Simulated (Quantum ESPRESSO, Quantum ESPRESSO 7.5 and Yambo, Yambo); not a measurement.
# A GW chain in Yambo: InO (GaSe-type monolayer)

Wanted: ground state, empty states, screening and self-energy for InO (GaSe-type monolayer).

Program: Quantum ESPRESSO 7.5 and Yambo 5.3.0. Level of theory: PBE and many-body steps on it, plane waves. Results are calculated unless marked as measured.

This is a report of a sequence of runs, with most program output left out.

## 1. The structure

The cell holds 4 atoms: 2 In and 2 O. Cell: a = 3.447 Å, b = 3.447 Å, c = 18.000 Å, α = 90.0°, β = 90.0°, γ = 120.0°. Vacuum lies along c.

The structure was relaxed with PBE. The runs that relaxed it are not among those shown.

## 2. Ground state

This step: Quantum ESPRESSO 7.5; DFT, PBE, plane waves, norm-conserving pseudopotentials.

The ground-state density comes first.

Contents of pw.in:

```
&control
  calculation = 'scf'
  prefix = 'x'
  outdir = 'o'
  pseudo_dir = 'pseudo'
/
&system
  ibrav = 0
  nat = 4
  ntyp = 2
  ecutwfc = 72.0
  nbnd = 25
  force_symmorphic = .true.
/
&electrons
  conv_thr = 1e-10
  electron_maxstep = 80
  mixing_beta = 0.5
/
ATOMIC_SPECIES
  In 114.82 In.upf
  O 15.999 O.upf
CELL_PARAMETERS angstrom
  3.4472037363 -0.0000000001 0.0000000000
  -1.7236018681 2.9853660077 0.0000000000
  0.0000000000 0.0000000000 18.0000000000
ATOMIC_POSITIONS crystal
  In 0.3333333333 0.6666666667 0.5793037017
  In 0.3333333333 0.6666666667 0.4206962983
  O 0.6666666667 0.3333333333 0.6232574591
  O 0.6666666667 0.3333333333 0.3767425409
K_POINTS automatic
  12 12 1 0 0 0
```

Command:

```sh
$ OMP_NUM_THREADS=1 mpirun -n 4 pw.x -nk 4 -in pw.in > pw.out
```

The job ended after 31 s (4 MPI ranks of Arm Neoverse V2, shared host; peak memory 0.59 GiB; 2.1 min of CPU time).

This step gave:

- total energy: -4516.4539 eV
- gap: 0.3873 eV
- k of the valence top: 0.3333, 0.3333, 0
- k of the conduction bottom: 0, 0, 0
- least direct gap: 1.116 eV

The gap is indirect, with the least direct gap 0.73 eV higher.

## 3. Bands along the symmetry lines

The cheap functional maps the bands first; the places of the edges decide which points the dearer methods must see.

Contents of pw.in:

```
&control
  calculation = 'bands'
  prefix = 'x'
  outdir = 'o'
  pseudo_dir = 'pseudo'
/
&system
  ibrav = 0
  nat = 4
  ntyp = 2
  ecutwfc = 72.0
  nbnd = 25
  force_symmorphic = .true.
/
&electrons
  conv_thr = 1e-9
  electron_maxstep = 80
  diago_full_acc = .true.
  diago_thr_init = 5e-6
/
ATOMIC_SPECIES
  In 114.82 In.upf
  O 15.999 O.upf
CELL_PARAMETERS angstrom
  3.4472037363 -0.0000000001 0.0000000000
  -1.7236018681 2.9853660077 0.0000000000
  0.0000000000 0.0000000000 18.0000000000
ATOMIC_POSITIONS crystal
  In 0.3333333333 0.6666666667 0.5793037017
  In 0.3333333333 0.6666666667 0.4206962983
  O 0.6666666667 0.3333333333 0.6232574591
  O 0.6666666667 0.3333333333 0.3767425409
K_POINTS crystal
  25
  0.00000000 0.00000000 0.00000000 1
  0.06250000 0.00000000 0.00000000 1
  0.12500000 0.00000000 0.00000000 1
  0.18750000 0.00000000 0.00000000 1
  0.25000000 0.00000000 0.00000000 1
  0.31250000 0.00000000 0.00000000 1
  0.37500000 0.00000000 0.00000000 1
  0.43750000 0.00000000 0.00000000 1
  0.50000000 0.00000000 0.00000000 1
  0.47916667 0.04166667 0.00000000 1
  0.45833333 0.08333333 0.00000000 1
  0.43750000 0.12500000 0.00000000 1
  0.41666666 0.16666666 0.00000000 1
  0.39583333 0.20833333 0.00000000 1
  0.37500000 0.25000000 0.00000000 1
  0.35416666 0.29166666 0.00000000 1
  0.33333333 0.33333333 0.00000000 1
  0.29166666 0.29166666 0.00000000 1
  0.25000000 0.25000000 0.00000000 1
  0.20833333 0.20833333 0.00000000 1
  0.16666666 0.16666666 0.00000000 1
  0.12500000 0.12500000 0.00000000 1
  0.08333333 0.08333333 0.00000000 1
  0.04166667 0.04166667 0.00000000 1
  0.00000000 0.00000000 0.00000000 1
```

Run time: 12 s. Hardware: 4 MPI ranks; peak memory 0.44 GiB; 49 s of CPU time.

Numbers from this step:

| Quantity | Value |
| --- | --- |
| gap | 0.3872 eV |
| k of the valence top | 0.3333, 0.3333, 0 |
| k of the conduction bottom | 0, 0, 0 |
| least direct gap | 1.116 eV |

The gap is 0.387 eV, as in the run before at this level.

The electronic bands at the labelled points (eV, zero at the top of the highest filled band):

```tsv
point	band 16	band 17	band 18	band 19	band 20	band 21	band 22	band 23
Γ	-1.72	-1.69	-1.69	-0.73	0.39	3.29	6.01	6.06
halfway	-2.19	-2.17	-2.10	-0.31	2.24	4.36	5.75	6.74
M	-2.60	-2.51	-1.97	-0.23	2.31	4.17	5.39	6.89
halfway	-3.11	-2.28	-1.87	-0.13	2.79	4.61	5.86	5.94
K	-3.68	-2.09	-1.82	0.00	3.32	4.48	5.00	6.51
halfway	-2.49	-2.45	-2.08	-0.25	2.70	4.69	5.52	7.02
Γ	-1.72	-1.69	-1.69	-0.73	0.39	3.29	6.01	6.06
```

## 4. Empty states on the mesh, 6×6×1 mesh, 56 bands

The sums over transitions need many empty states on a uniform mesh; this step solves for them.

Contents of pw.in:

```
&control
  calculation = 'nscf'
  prefix = 'x'
  outdir = 'o'
  pseudo_dir = 'pseudo'
/
&system
  ibrav = 0
  nat = 4
  ntyp = 2
  ecutwfc = 72.0
  nbnd = 56
  force_symmorphic = .true.
/
&electrons
  conv_thr = 1e-9
  electron_maxstep = 80
  diago_full_acc = .true.
  diago_thr_init = 5e-6
/
ATOMIC_SPECIES
  In 114.82 In.upf
  O 15.999 O.upf
CELL_PARAMETERS angstrom
  3.4472037363 -0.0000000001 0.0000000000
  -1.7236018681 2.9853660077 0.0000000000
  0.0000000000 0.0000000000 18.0000000000
ATOMIC_POSITIONS crystal
  In 0.3333333333 0.6666666667 0.5793037017
  In 0.3333333333 0.6666666667 0.4206962983
  O 0.6666666667 0.3333333333 0.6232574591
  O 0.6666666667 0.3333333333 0.3767425409
K_POINTS automatic
  6 6 1 0 0 0
```

Run time: 13 s. Hardware: 4 MPI ranks; peak memory 0.6 GiB.

This step gave:

```
gap                                                           : 0.3872 eV
k of the valence top                                          : 0.3333, 0.3333, 0
k of the conduction bottom                                    : 0, 0, 0
least direct gap                                              : 1.116 eV
k points computed                                             : 7
lowest point of the top converged band, above the valence top : 21.60 eV
```

On this mesh the gap is 0.387 eV.

## 5. Conversion and set-up

This step: Yambo 5.3.0; conversion and set-up on PBE, plane waves, norm-conserving pseudopotentials.

The states are converted to the many-body program's format and the q mesh is built.

Command:

```sh
$ (cd o/x.save; p2y > p2y.log; mv SAVE ../..); yambo > setup.log
```

## 6. Screening and self-energy, 6×6×1 mesh, 56 bands, screening to 74.8 eV

Now the one-shot GW correction: screening in the RPA, then the self-energy of the levels asked for.

This step: G0W0 on PBE, plane waves, norm-conserving pseudopotentials.

Contents of gw1.in:

```
HF_and_locXC
gw0
dyson
ppa
em1d
rim_cut
rim_w
RandQpts= 3000000
RandGvec= 100 RL
CUTGeo= "slab z"
RandGvecW= 9 RL
EXXRLvcs= 72 Ry
VXCRLvcs= 288 Ry
Chimod= "HARTREE"
% BndsRnXp
 1 | 56 |
%
NGsBlkXp= 5.5 Ry
% LongDrXp
 1 | 1 | 0 |
%
% GbndRnge
 1 | 56 |
%
DysSolver= "n"
ExtendOut
PPAPntXp= 27.21138 eV
% QPkrange
 1 | 7 | 13 | 25 |
%
```

Command:

```sh
$ OMP_NUM_THREADS=1 mpirun -n 4 yambo -F gw1.in -J gw1 -C gw1 > gw1.log
```

This step gave:

```yaml
g0w0_gap_on_the_mesh: 1.848 eV
starting_gap_on_the_mesh: 0.3872 eV
k_of_the_valence_top: 0.1667, 0.1667, 0
k_of_the_conduction_bottom: 0, 0, 0
least_direct_g0w0_gap_on_the_computed_points: 2.307 eV
z_at_the_valence_top: 0.7459
z_at_the_conduction_bottom: 0.7862
```

The gap on the mesh goes from 0.39 eV to 1.85 eV, a correction of +1.46 eV.

Limits: finite bands, cutoff and mesh; exchange with frozen shells missing; no spin-orbit coupling. v1 is the top filled band, c1 the lowest empty one. The levels before and after the correction (eV, zero at the valence-band top of each column):

```tsv
	conduction bottom	valence top
Kohn-Sham	0.39	0.00
G0W0	1.85	0.00
```

```tsv
	level	energy (eV)
Kohn-Sham	Γ v3-v2	-1.688
Kohn-Sham	Γ v1	-0.729
Kohn-Sham	Γ c1	0.387
Kohn-Sham	Γ c2	3.292
Kohn-Sham	Γ c3	6.012
Kohn-Sham	(0.167 0.167 0) v3	-2.449
Kohn-Sham	(0.167 0.167 0) v2	-2.076
Kohn-Sham	(0.167 0.167 0) v1	-0.251
Kohn-Sham	(0.167 0.167 0) c1	2.698
Kohn-Sham	(0.167 0.167 0) c2	4.686
Kohn-Sham	(0.167 0.167 0) c3	5.519
G0W0	Γ v3-v2	-1.153
G0W0	Γ v1	-0.459
G0W0	Γ c1	1.848
G0W0	Γ c2	4.585
G0W0	Γ c3	6.311
G0W0	(0.167 0.167 0) v3	-2.210
G0W0	(0.167 0.167 0) v2	-1.899
G0W0	(0.167 0.167 0) v1	0.000
G0W0	(0.167 0.167 0) c1	4.559
G0W0	(0.167 0.167 0) c2	6.041
G0W0	(0.167 0.167 0) c3	7.299
```

## 7. Where the time went

Times are wall times on the hardware named with each run, good to a factor of about two.

```tsv
step	time	memory (GiB)
ground state	31 s	0.59
bands along the symmetry lines	12 s	0.44
empty states on the mesh	13 s	0.6
```

## 8. Summary of results

```yaml
pbe_gap: 0.39 eV, indirect
g0w0_gap_on_the_mesh: 1.85 eV
gw_settings: 6×6×1 mesh, 56 bands, screening to 74.8 eV, Godby-Needs plasmon pole
known_limits: not at the basis limit; exchange with frozen shells missing; no spin-orbit coupling
```

**Reading.** G0W0 moves the gap on the mesh from 0.39 eV to 1.85 eV (+1.46 eV), with Z of 0.75 and 0.79 at the edges. The dearest step here is «screening and self-energy». Bands and cutoff are finite, so the gap is not at the basis limit. The miss can reach some tenths of an eV and take either sign; the mesh is an error of its own. The norm-conserving file of at least one element keeps a d shell over frozen s and p shells of the same row. Exchange with those shells is missing from the self-energy, an error of 0.3 to 0.9 eV in cases checked, whose sign depends on which edge lies on those atoms. The many-body steps are scalar-relativistic: spin-orbit coupling is not in them.

[Paths, hosts, dates, memory and timing lines, banners, echoed tables and standing remarks are left out of the program output.]

[Logs are printed without paths, hosts, clocks, repeated set-up lines and the standing remarks that a program may print on its own settings, such as how far it seeks lower states.]

[Runs of the session that timed out or met a known fault of the program may be left out.]

[Hosts, paths, dates, database ids (printed as entryN), source tags and the programs' standing remarks are cut or masked in the printed files.]
